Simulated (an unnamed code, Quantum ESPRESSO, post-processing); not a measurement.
# honeycomb CdO, layer by layer, part 7 of 7

Wanted: polarisability and band edges of honeycomb CdO, layer by layer.

Quantum ESPRESSO 7.5; plane-wave DFT, PBE, GBRV ultrasoft pseudopotentials; geometry by the unnamed code with PAW datasets.

So far. Step 13 (Potential by pp.x, 2 layers): The slope in the vacuum is 0.100 eV/Å for an applied 0.10 V/Å, as it should be. Step 14 (Band structure, 2 layers: no field): Along this path the valence top lies at Γ and the conduction bottom at Γ.

**20. Potential by pp.x, 3 layers**

The input, n3.f1.pot.in:

```
&inputpp
  prefix = 'n3.f1'
  outdir = './out'
  filplot = 'n3.f1.pot.dat'
  plot_num = 11
/
```

On the command line:

```sh
$ OMP_NUM_THREADS=1 mpirun -n 4 pp.x -in n3.f1.pot.in > n3.f1.pot.out
```

Numbers from this step:

```
slope of the potential above                                          : 0.1000 eV/Å
upper vacuum line continued to the top atoms, over the valence top    : 5.091 eV
slope of the potential below                                          : 0.09997 eV/Å
lower vacuum line continued to the bottom atoms, over the valence top : 5.246 eV
```

The slope in the vacuum is 0.100 eV/Å for an applied 0.10 V/Å, as it should be.

**21. Band structure, 3 layers: no field**

The input, n3.f0.bands.in:

```
&control
  prefix = 'n3.f0.bands'
  outdir = './out'
  pseudo_dir = './pseudo'
  calculation = 'bands'
  tefield = .true.
  dipfield = .true.
/
&system
  ibrav = 0
  nat = 6
  ntyp = 2
  ecutwfc = 40
  ecutrho = 200
  occupations = 'smearing'
  smearing = 'fd'
  degauss = 0.004
  edir = 3
  emaxpos = 0.97
  eopreg = 0.04
  eamp = 0.0
  nbnd = 31
/
&electrons
  conv_thr = 1e-07
  mixing_beta = 0.4
  electron_maxstep = 120
  mixing_mode = 'local-TF'
/
ATOMIC_SPECIES
  O   15.9990  o_pbe_v1.2.uspp.F.UPF
  Cd  112.4140  cd_pbe_v1.uspp.F.UPF
CELL_PARAMETERS angstrom
  3.77122407913237 -0.00000000000000 0.00000000000000
  -1.88561203956618 3.26597585589221 -0.00000000000000
  0.00000000000000 -0.00000000000000 23.60000000000000
ATOMIC_POSITIONS crystal
  O   0.666666666667 0.333333333333 0.395108660317
  Cd  0.333333333333 0.666666666667 0.395934479772
  O   0.333333333333 0.666666666667 0.499999999376
  Cd  0.666666666667 0.333333333333 0.500000001270
  O   0.666666666667 0.333333333333 0.604891322827
  Cd  0.333333333333 0.666666666667 0.604065536438
K_POINTS crystal_b
4
  0.0000000000 0.0000000000 0.0000000000 12
  0.5000000000 0.0000000000 0.0000000000 12
  0.3333333333 0.3333333333 0.0000000000 12
  0.0000000000 0.0000000000 0.0000000000 1
```

On the command line:

```sh
$ cp -r out/n3.f0.save out/n3.f0.bands.save
$ cp out/n3.f0.xml out/n3.f0.bands.xml
$ OMP_NUM_THREADS=1 mpirun -n 4 pw.x -nk 4 -in n3.f0.bands.in > n3.f0.bands.out
```

Output:

```text
[banner, memory and clock lines left out]
Program PWSCF v.7.5 starts

          URL

     Presently no symmetry can be used with electric field

     Atomic positions and unit cell read from directory:
     ./out/n3.f0.bands.save/

     G-vector sticks info

     bravais-lattice index     =            0
     lattice parameter (alat)  =       7.1266  a.u.
     unit-cell volume          =    1961.5705 (a.u.)^3
     number of atoms/cell      =            6
     number of atomic types    =            2
     number of electrons       =        54.00
     number of Kohn-Sham states=           31
     kinetic-energy cutoff     =      40.0000  Ry
     charge density cutoff     =     200.0000  Ry
     Exchange-correlation= SLA  PW   PBE  PBE
                           (   1   4   3   4   0   0   0)

     celldm(1)=   7.126581  celldm(2)=   0.000000  celldm(3)=   0.000000
     celldm(4)=   0.000000  celldm(5)=   0.000000  celldm(6)=   0.000000

     crystal axes: (cart. coord. in units of alat)
               a(1) = (   1.000000  -0.000000   0.000000 )
               a(2) = (  -0.500000   0.866025  -0.000000 )
               a(3) = (   0.000000  -0.000000   6.257915 )

     reciprocal axes: (cart. coord. in units 2 pi/alat)
               b(1) = (  1.000000  0.577350  0.000000 )
               b(2) = (  0.000000  1.154701  0.000000 )
               b(3) = (  0.000000  0.000000  0.159798 )

     PseudoPot. # 1 for O  read from file:
     ./pseudo/o_pbe_v1.2.uspp.F.UPF
     Pseudo is Ultrasoft + core correction, Zval =  6.0
     Generated by new atomic code, or converted to UPF format
     Using radial grid of  737 points,  5 beta functions with:
                l(1) =   0
                l(2) =   0
                l(3) =   1
                l(4) =   1
                l(5) =   2
     Q(r) pseudized with  8 coefficients,  rinner =    0.900   0.900   0.900
                                                       0.900   0.900

     PseudoPot. # 2 for Cd read from file:
     ./pseudo/cd_pbe_v1.uspp.F.UPF
     Pseudo is Ultrasoft + core correction, Zval = 12.0
     Generated by new atomic code, or converted to UPF format
     Using radial grid of  889 points,  6 beta functions with:
                l(1) =   0
                l(2) =   0
                l(3) =   1
                l(4) =   1
                l(5) =   2
                l(6) =   2
     Q(r) pseudized with  6 coefficients,  rinner =    1.000   1.000   1.000
                                                       1.000   1.000

     atomic species   valence    mass     pseudopotential
     O                 6.00    15.99900     O ( 1.00)
     Cd               12.00   112.41400     Cd( 1.00)

     No symmetry found

   Cartesian axes

     site n.     atom                  positions (alat units)
         1        O      tau(   1) = (   0.5000000   0.2886751   2.4725564  )
         2        Cd     tau(   2) = (  -0.0000000   0.5773503   2.4777243  )
         3        O      tau(   3) = (  -0.0000000   0.5773503   3.1289575  )
         4        Cd     tau(   4) = (   0.5000000   0.2886751   3.1289575  )
         5        O      tau(   5) = (   0.5000000   0.2886751   3.7853585  )
         6        Cd     tau(   6) = (  -0.0000000   0.5773503   3.7801908  )

     number of k points=    37  Fermi-Dirac smearing, width (Ry)=  0.0040
                       cart. coord. in units 2pi/alat
        k(    1) = (   0.0000000   0.0000000   0.0000000), wk =   0.0540541
        k(    2) = (   0.0416667   0.0240563   0.0000000), wk =   0.0540541
        k(    3) = (   0.0833333   0.0481125   0.0000000), wk =   0.0540541
        k(    4) = (   0.1250000   0.0721688   0.0000000), wk =   0.0540541
        k(    5) = (   0.1666667   0.0962250   0.0000000), wk =   0.0540541
        k(    6) = (   0.2083333   0.1202813   0.0000000), wk =   0.0540541
        k(    7) = (   0.2500000   0.1443376   0.0000000), wk =   0.0540541
        k(    8) = (   0.2916667   0.1683938   0.0000000), wk =   0.0540541
        k(    9) = (   0.3333333   0.1924501   0.0000000), wk =   0.0540541
        k(   10) = (   0.3750000   0.2165064   0.0000000), wk =   0.0540541
        k(   11) = (   0.4166667   0.2405626   0.0000000), wk =   0.0540541
        k(   12) = (   0.4583333   0.2646189   0.0000000), wk =   0.0540541
        k(   13) = (   0.5000000   0.2886751   0.0000000), wk =   0.0540541
        k(   14) = (   0.4861111   0.3127314   0.0000000), wk =   0.0540541
        k(   15) = (   0.4722222   0.3367877   0.0000000), wk =   0.0540541
        k(   16) = (   0.4583333   0.3608439   0.0000000), wk =   0.0540541
        k(   17) = (   0.4444444   0.3849002   0.0000000), wk =   0.0540541
        k(   18) = (   0.4305556   0.4089564   0.0000000), wk =   0.0540541
        k(   19) = (   0.4166667   0.4330127   0.0000000), wk =   0.0540541
        k(   20) = (   0.4027778   0.4570690   0.0000000), wk =   0.0540541
        k(   21) = (   0.3888889   0.4811252   0.0000000), wk =   0.0540541
        k(   22) = (   0.3750000   0.5051815   0.0000000), wk =   0.0540541
        k(   23) = (   0.3611111   0.5292377   0.0000000), wk =   0.0540541
        k(   24) = (   0.3472222   0.5532940   0.0000000), wk =   0.0540541
        k(   25) = (   0.3333333   0.5773503   0.0000000), wk =   0.0540541
        k(   26) = (   0.3055556   0.5292377   0.0000000), wk =   0.0540541
        k(   27) = (   0.2777778   0.4811252   0.0000000), wk =   0.0540541
        k(   28) = (   0.2500000   0.4330127   0.0000000), wk =   0.0540541
        k(   29) = (   0.2222222   0.3849002   0.0000000), wk =   0.0540541
        k(   30) = (   0.1944444   0.3367877   0.0000000), wk =   0.0540541
        k(   31) = (   0.1666667   0.2886751   0.0000000), wk =   0.0540541
        k(   32) = (   0.1388889   0.2405626   0.0000000), wk =   0.0540541
        k(   33) = (   0.1111111   0.1924501   0.0000000), wk =   0.0540541
        k(   34) = (   0.0833333   0.1443376   0.0000000), wk =   0.0540541
        k(   35) = (   0.0555556   0.0962250   0.0000000), wk =   0.0540541
        k(   36) = (   0.0277778   0.0481125   0.0000000), wk =   0.0540541
        k(   37) = (   0.0000000   0.0000000   0.0000000), wk =   0.0540541

     Dense  grid:    93459 G-vectors     FFT dimensions: (  36,  36, 216)

     Smooth grid:    67121 G-vectors     FFT dimensions: (  30,  30, 180)

     Check: negative core charge=   -0.000002

     The potential is recalculated from file :
     ./out/n3.f0.bands.save/charge-density

     negative rho (up, down):  7.230E-02 0.000E+00

     Adding external electric field

     Computed dipole along edir(3) :
        Dipole               -0.0000 Ry au,         -0.0000 Debye
[...]
-7.6277  -7.5680  -7.5423  -7.4846  -7.4818  -7.2556  -7.1783  -7.1066
    -6.9964  -6.8812  -4.5937  -4.5533  -4.2370  -3.1438  -2.7044  -2.4498
    -2.3743  -1.8050  -1.4876   3.5427   3.6763   4.2469   4.9349

          k = 0.4583 0.3608 0.0000 (  8384 PWs)   bands (ev):

   -17.6295 -17.3781 -17.3618  -7.9811  -7.8906  -7.7774  -7.7080  -7.6997
    -7.6229  -7.5831  -7.5363  -7.4837  -7.4579  -7.2489  -7.1541  -7.1061
    -6.9900  -6.8703  -4.5888  -4.5456  -4.2338  -3.2270  -2.7947  -2.4438
    -2.4241  -1.8000  -1.4656   3.6134   3.7461   4.3164   4.9641

          k = 0.4444 0.3849 0.0000 (  8398 PWs)   bands (ev):

   -17.6261 -17.3773 -17.3597  -7.9810  -7.8867  -7.7761  -7.7184  -7.6997
    -7.6179  -7.5960  -7.5347  -7.4801  -7.4369  -7.2432  -7.1208  -7.1041
    -6.9810  -6.8544  -4.5815  -4.5348  -4.2296  -3.3347  -2.9041  -2.5331
    -2.3957  -1.7969  -1.4400   3.7056   3.8360   4.4083   5.0043

          k = 0.4306 0.4090 0.0000 (  8388 PWs)   bands (ev):

   -17.6221 -17.3764 -17.3571  -7.9812  -7.8820  -7.7734  -7.7253  -7.6984
    -7.6120  -7.6067  -7.5369  -7.4756  -7.4215  -7.2396  -7.0997  -7.0806
    -6.9689  -6.8333  -4.5714  -4.5209  -4.2247  -3.4598  -3.0267  -2.6361
    -2.3643  -1.7974  -1.4135   3.8135   3.9394   4.5184   5.0551

          k = 0.4167 0.4330 0.0000 (  8390 PWs)   bands (ev):

   -17.6175 -17.3755 -17.3543  -7.9814  -7.8769  -7.7698  -7.7281  -7.6956
    -7.6144  -7.6050  -7.5403  -7.4723  -7.4136  -7.2391  -7.0931  -7.0366
    -6.9536  -6.8073  -4.5578  -4.5042  -4.2197  -3.5952  -3.1560  -2.7463
    -2.3301  -1.8024  -1.3880   3.9305   4.0491   4.6422   5.1156

          k = 0.4028 0.4571 0.0000 (  8403 PWs)   bands (ev):

   -17.6129 -17.3745 -17.3514  -7.9818  -7.8718  -7.7661  -7.7267  -7.6918
    -7.6176  -7.5977  -7.5424  -7.4710  -7.4142  -7.2421  -7.0852  -6.9920
    -6.9354  -6.7777  -4.5400  -4.4850  -4.2162  -3.7332  -3.2856  -2.8568
    -2.2935  -1.8122  -1.3648   4.0499   4.1578   4.7749   5.1850

          k = 0.3889 0.4811 0.0000 (  8413 PWs)   bands (ev):

   -17.6083 -17.3736 -17.3486  -7.9823  -7.8673  -7.7630  -7.7216  -7.6888
    -7.6132  -7.5918  -7.5413  -7.4711  -7.4228  -7.2486  -7.0773  -6.9501
    -6.9156  -6.7464  -4.5171  -4.4644  -4.2167  -3.8653  -3.4083  -2.9606
    -2.2557  -1.8264  -1.3449   4.1650   4.2594   4.9114   5.2628

          k = 0.3750 0.5052 0.0000 (  8415 PWs)   bands (ev):

   -17.6041 -17.3728 -17.3461  -7.9828  -7.8638  -7.7606  -7.7138  -7.6887
    -7.5994  -7.5886  -7.5371  -7.4707  -7.4383  -7.2577  -7.0705  -6.9142
    -6.8961  -6.7162  -4.4884  -4.4443  -4.2268  -3.9807  -3.5166  -3.0505
    -2.2185  -1.8439  -1.3287   4.2690   4.3487   5.0456   5.3477

          k = 0.3611 0.5292 0.0000 (  8429 PWs)   bands (ev):

   -17.6007 -17.3721 -17.3440  -7.9832  -7.8614  -7.7590  -7.7048  -7.6905
    -7.5878  -7.5773  -7.5330  -7.4676  -7.4596  -7.2680  -7.0654  -6.8865
    -6.8796  -6.6907  -4.4531  -4.4274  -4.2559  -4.0645  -3.6021  -3.1199
    -2.1849  -1.8625  -1.3168   4.3551   4.4209   5.1699   5.4352

          k = 0.3472 0.5533 0.0000 (  8451 PWs)   bands (ev):

   -17.5985 -17.3717 -17.3426  -7.9836  -7.8603  -7.7581  -7.6971  -7.6926
    -7.5879  -7.5500  -7.5316  -7.4852  -7.4621  -7.2767  -7.0622  -6.8690
    -6.8686  -6.6736  -4.4166  -4.4121  -4.3053  -4.1079  -3.6569  -3.1633
    -2.1597  -1.8783  -1.3094   4.4150   4.4704   5.2752   5.5060

          k = 0.3333 0.5774 0.0000 (  8457 PWs)   bands (ev):

   -17.5977 -17.3716 -17.3421  -7.9838  -7.8600  -7.7579  -7.6938  -7.6935
    -7.5880  -7.5316  -7.5273  -7.5069  -7.4591  -7.2804  -7.0611  -6.8647
    -6.8629  -6.6676  -4.4133  -4.3797  -4.3439  -4.1206  -3.6757  -3.1779
    -2.1497  -1.8849  -1.3069   4.4379   4.4892   5.3309   5.5218

          k = 0.3056 0.5292 0.0000 (  8433 PWs)   bands (ev):

   -17.6015 -17.3723 -17.3444  -7.9828  -7.8604  -7.7583  -7.7104  -7.6906
    -7.5882  -7.5862  -7.5321  -7.4739  -7.4551  -7.2658  -7.0658  -6.8879
    -6.8789  -6.6897  -4.4197  -4.4162  -4.2756  -4.0594  -3.6067  -3.1232
    -2.1921  -1.8568  -1.3174   4.3193   4.3921   5.0914   5.6300

          k = 0.2778 0.4811 0.0000 (  8417 PWs)   bands (ev):

   -17.6139 -17.3746 -17.3520  -7.9790  -7.8597  -7.7575  -7.7570  -7.6975
    -7.6469  -7.5950  -7.5600  -7.4909  -7.4169  -7.2439  -7.0775  -6.9588
    -6.9095  -6.7357  -4.3929  -4.3869  -4.2051  -3.8716  -3.4302  -2.9777
    -2.2965  -1.7965  -1.3492   3.9517   4.0853   4.7508   5.7868

          k = 0.2500 0.4330 0.0000 (  8371 PWs)   bands (ev):

   -17.6355 -17.3793 -17.3655  -7.9736  -7.8581  -7.8217  -7.7607  -7.7513
    -7.6556  -7.6360  -7.5986  -7.5129  -7.4272  -7.2452  -7.0818  -7.0520
    -6.9359  -6.7700  -4.3158  -4.2809  -4.0822  -3.6054  -3.1878  -2.7705
    -2.4309  -1.7338  -1.4017   3.4374   3.6435   4.4045   5.8057

          k = 0.2222 0.3849 0.0000 (  8369 PWs)   bands (ev):

   -17.6654 -17.3868 -17.3847  -7.9758  -7.8973  -7.8608  -7.8231  -7.7516
    -7.6936  -7.6572  -7.6401  -7.5753  -7.4759  -7.2696  -7.1314  -7.0685
    -6.9525  -6.7809  -4.1875  -4.1191  -3.8845  -3.2949  -2.9134  -2.5693
    -2.5260  -1.6806  -1.4709   2.8762   3.1589   4.0552   5.5472

          k = 0.1944 0.3368 0.0000 (  8359 PWs)   bands (ev):

   -17.7021 -17.4089 -17.3973  -8.0088  -7.9713  -7.8934  -7.8497  -7.7828
    -7.7267  -7.7016  -7.6729  -7.6572  -7.5112  -7.2976  -7.1806  -7.0494
    -6.9639  -6.7822  -4.0336  -3.9154  -3.6197  -2.9642  -2.7563  -2.5595
    -2.2644  -1.6394  -1.5483   2.3123   2.6789   3.7205   5.1065

          k = 0.1667 0.2887 0.0000 (  8343 PWs)   bands (ev):

   -17.7428 -17.4367 -17.4107  -8.0676  -8.0394  -7.9520  -7.8877  -7.8149
    -7.8112  -7.7822  -7.6898  -7.6343  -7.5174  -7.3158  -7.2112  -7.0346
    -6.9747  -6.7882  -3.9026  -3.6890  -3.3030  -2.8148  -2.6349  -2.2827
    -2.0032  -1.6200  -1.6081   1.7659   2.2255   3.4118   4.6861

          k = 0.1389 0.2406 0.0000 (  8363 PWs)   bands (ev):

   -17.7847 -17.4661 -17.4259  -8.1266  -8.0959  -8.0142  -7.9818  -7.9196
    -7.8850  -7.7788  -7.6468  -7.5983  -7.5118  -7.3241  -7.2362  -7.0260
    -6.9864  -6.8050  -3.8552  -3.4673  -2.9502  -2.7929  -2.3270  -2.0039
    -1.7618  -1.6618  -1.5792   1.2474   1.8100   3.1340   4.3232

          k = 0.1111 0.1925 0.0000 (  8373 PWs)   bands (ev):

   -17.8246 -17.4947 -17.4416  -8.1754  -8.1385  -8.0731  -8.0680  -8.0152
    -7.9769  -7.7344  -7.5918  -7.5594  -7.5038  -7.3266  -7.2604  -7.0223
    -6.9981  -6.8326  -3.9039  -3.2825  -2.6769  -2.5769  -2.0573  -1.7558
    -1.6719  -1.5408  -1.5325   0.7618   1.4398   2.8893   4.0213

          k = 0.0833 0.1443 0.0000 (  8375 PWs)   bands (ev):

   -17.8594 -17.5201 -17.4562  -8.2113  -8.1676  -8.1491  -8.1090  -8.0939
    -8.0526  -7.6880  -7.5324  -7.5256  -7.4967  -7.3267  -7.2836  -7.0211
    -7.0078  -6.8676  -4.0006  -3.1589  -2.5321  -2.2001  -1.8370  -1.6081
    -1.5524  -1.4792  -1.3564   0.3106   1.1218   2.6811   3.7829

          k = 0.0556 0.0962 0.0000 (  8371 PWs)   bands (ev):

   -17.8864 -17.5401 -17.4680  -8.2347  -8.2055  -8.1861  -8.1523  -8.1359
    -8.1087  -7.6458  -7.5026  -7.4917  -7.4763  -7.3260  -7.3039  -7.0204
    -7.0141  -6.9040  -4.0978  -3.0961  -2.4165  -1.8467  -1.6703  -1.4941
    -1.4043  -1.3912  -1.2259  -0.1068   0.8670   2.5170   3.6104

          k = 0.0278 0.0481 0.0000 (  8373 PWs)   bands (ev):

   -17.9036 -17.5528 -17.4757  -8.2476  -8.2401  -8.1965  -8.1880  -8.1503
    -8.1431  -7.6144  -7.4918  -7.4893  -7.4335  -7.3253  -7.3189  -7.0191
    -7.0173  -6.9330  -4.1663  -3.0729  -2.3508  -1.5992  -1.5644  -1.3131
    -1.3073  -1.3052  -1.1470  -0.4838   0.6952   2.4095   3.5059

          k = 0.0000 0.0000 0.0000 (  8339 PWs)   bands (ev):

   -17.9094 -17.5572 -17.4784  -8.2517  -8.2517  -8.2000  -8.2000  -8.1546
    -8.1546  -7.6023  -7.4890  -7.4890  -7.4166  -7.3251  -7.3251  -7.0183
    -7.0183  -6.9444  -4.1909  -3.0678  -2.3305  -1.5286  -1.5286  -1.2769
    -1.2769  -1.1208  -1.1208  -0.7126   0.6333   2.3717   3.4709

     XML data file, pseudopotentials, collected wavefunctions

[key lines of the parts left out:]
Dipole field         -0.0000 Ry au,
```

Read from the output:

| Property | Result |
| --- | --- |
| dipole along the normal | 0 e·Å |
| valence top, on the run's zero | -1.121 eV |
| conduction bottom, on the run's zero | -0.7126 eV |
| gap by band count | 0.4083 eV |

Band numbers count within the set of bands kept for display. The electronic bands at the labelled points (eV, zero at the highest filled level of the SCF mesh; v1 is the highest filled band, c1 the lowest empty one):

| point | v4 | v3 | v2 | v1 | c1 | c2 | c3 | c4 |
| --- | --- | --- | --- | --- | --- | --- | --- | --- |
| Γ | -0.16 | -0.16 | 0.00 | 0.00 | 0.41 | 1.75 | 3.49 | 4.59 |
| halfway | -0.82 | -0.59 | -0.58 | -0.50 | 2.43 | 2.98 | 4.28 | 5.51 |
| M | -1.36 | -1.19 | -0.69 | -0.39 | 4.60 | 4.74 | 5.31 | 6.03 |
| halfway | -1.63 | -1.21 | -0.68 | -0.27 | 5.05 | 5.17 | 5.76 | 6.24 |
| K | -2.06 | -1.03 | -0.76 | -0.19 | 5.56 | 5.61 | 6.45 | 6.64 |
| halfway | -1.16 | -0.88 | -0.50 | -0.49 | 2.89 | 3.35 | 4.53 | 5.81 |
| Γ | -0.16 | -0.16 | 0.00 | 0.00 | 0.41 | 1.75 | 3.49 | 4.59 |

Along this path the valence top lies at Γ and the conduction bottom at Γ.

**22. Polarisability from the dipole between 0 and 0.1 V/A, 3 layers**

Numbers from this step:

| Property | Result |
| --- | --- |
| polarisability a cell | 6.374 Å³ |
| sheet polarisability 4πα/A | 6.503 Å |

The change of the potential energy, second field less first by z:

| z (Å) | change of the potential energy, second field less first (eV) |
| --- | --- |
| 0.0 | -0.426 |
| 0.5 | -0.804 |
| 1.0 | -0.754 |
| 1.5 | -0.704 |
| 2.0 | -0.654 |
| 2.5 | -0.604 |
| 3.0 | -0.554 |
| 3.5 | -0.504 |
| 4.0 | -0.454 |
| 4.5 | -0.404 |
| 5.0 | -0.354 |
| 5.5 | -0.304 |
| 6.0 | -0.254 |
| 6.5 | -0.205 |
| 7.0 | -0.157 |
| 7.5 | -0.112 |
| 8.0 | -0.0739 |
| 8.5 | -0.0498 |
| 9.0 | -0.0409 |
| 9.5 | -0.0358 |
| 10.0 | -0.0312 |
| 10.5 | -0.0209 |
| 11.0 | -0.00902 |
| 11.5 | -0.00298 |
| 12.0 | 0.00207 |
| 12.5 | 0.00738 |
| 13.0 | 0.0185 |
| 13.5 | 0.0299 |
| 14.0 | 0.0351 |
| 14.5 | 0.0403 |
| 15.0 | 0.0477 |
| 15.5 | 0.0689 |
| 16.0 | 0.105 |
| 16.5 | 0.149 |
| 17.0 | 0.197 |
| 17.5 | 0.246 |
| 18.0 | 0.296 |
| 18.5 | 0.346 |
| 19.0 | 0.396 |
| 19.5 | 0.446 |
| 20.0 | 0.496 |
| 20.5 | 0.546 |
| 21.0 | 0.596 |
| 21.5 | 0.646 |
| 22.0 | 0.696 |
| 22.5 | 0.746 |
| 23.0 | 0.600 |

**23. The series side by side**

All levels:

| level | sheet polarisability (Å) | gap without a field (eV) | vacuum over the valence top of the mesh (eV) |
| --- | --- | --- | --- |
| 1 layer | 2.386 | 0.7748 | 5.017 |
| 2 layers | 4.416 | 0.5416 | 5.128 |
| 3 layers | 6.503 | 0.4083 | 5.172 |

**24. Worked from the printed numbers**

From 2 to 3 layers, over the growth of the distance between the outermost mean planes: (6.503 − 4.416) Å / 2.445 Å = 0.854 = 1 − 1/ε, so ε = 6.8.

**25. Results**

| Quantity | Value |
| --- | --- |
| 4πα/A of 1 layer | 2.39 Å |
| gap along the path, 1 layer | 0.77 eV |
| Kohn-Sham ionisation potential, 1 layer | 5.02 eV |
| 4πα/A of 2 layers | 4.42 Å |
| gap along the path, 2 layers | 0.54 eV |
| Kohn-Sham ionisation potential, 2 layers | 5.13 eV |
| 4πα/A of 3 layers | 6.50 Å |
| gap along the path, 3 layers | 0.41 eV |
| Kohn-Sham ionisation potential, 3 layers | 5.17 eV |

The sheet polarisability 4πα/A grows as 2.39, 4.42 and 6.50 Å for 1, 2 and 3 layers (PBE, GBRV ultrasoft). The last layer adds 2.44 Å between the outermost mean planes and 2.09 Å of 4πα/A; 1 − 1/ε = 0.854 gives ε = 6.8 along the normal; with the gap closing from layer to layer this is no constant of the bulk. The gap runs 0.77, 0.54 and 0.41 eV, falling with each layer as bands that reach between the layers split. The single layer was relaxed under plain PBE (a = 3.666 Å), the stacks with a dispersion correction (a = 3.737 Å for two layers), so the first step mixes stacking with a strain of +1.9 %. The nearest atoms of neighbouring layers lie 2.46 Å apart, a bond length: this stack is bonded, not held by dispersion alone. With 1 − 1/ε so near one, ε is touchy: 0.1 Å more spacing would give ε = 5.6. One stacking was chosen. The ions are clamped in the field. Semilocal gaps are too small and shrink less with thickness than quasiparticle gaps, which also feel the screening by neighbours. Spin-orbit coupling is left out; depending on the atoms that carry the levels of interest, it can split and shift them by tens to hundreds of meV.

[Logs are printed without paths, hosts, clocks, repeated set-up lines and the standing remarks that a program may print on its own settings, such as how far it seeks lower states.]

[Hosts, paths, dates, database ids (printed as entryN), source tags and the programs' standing remarks are cut or masked in the printed files.]

[Maps of the electrostatic potential energy from the unnamed code leave out the sawtooth potential of an applied field or a dipole correction, so their vacuum need not be flat; planar profiles and work functions include it.]
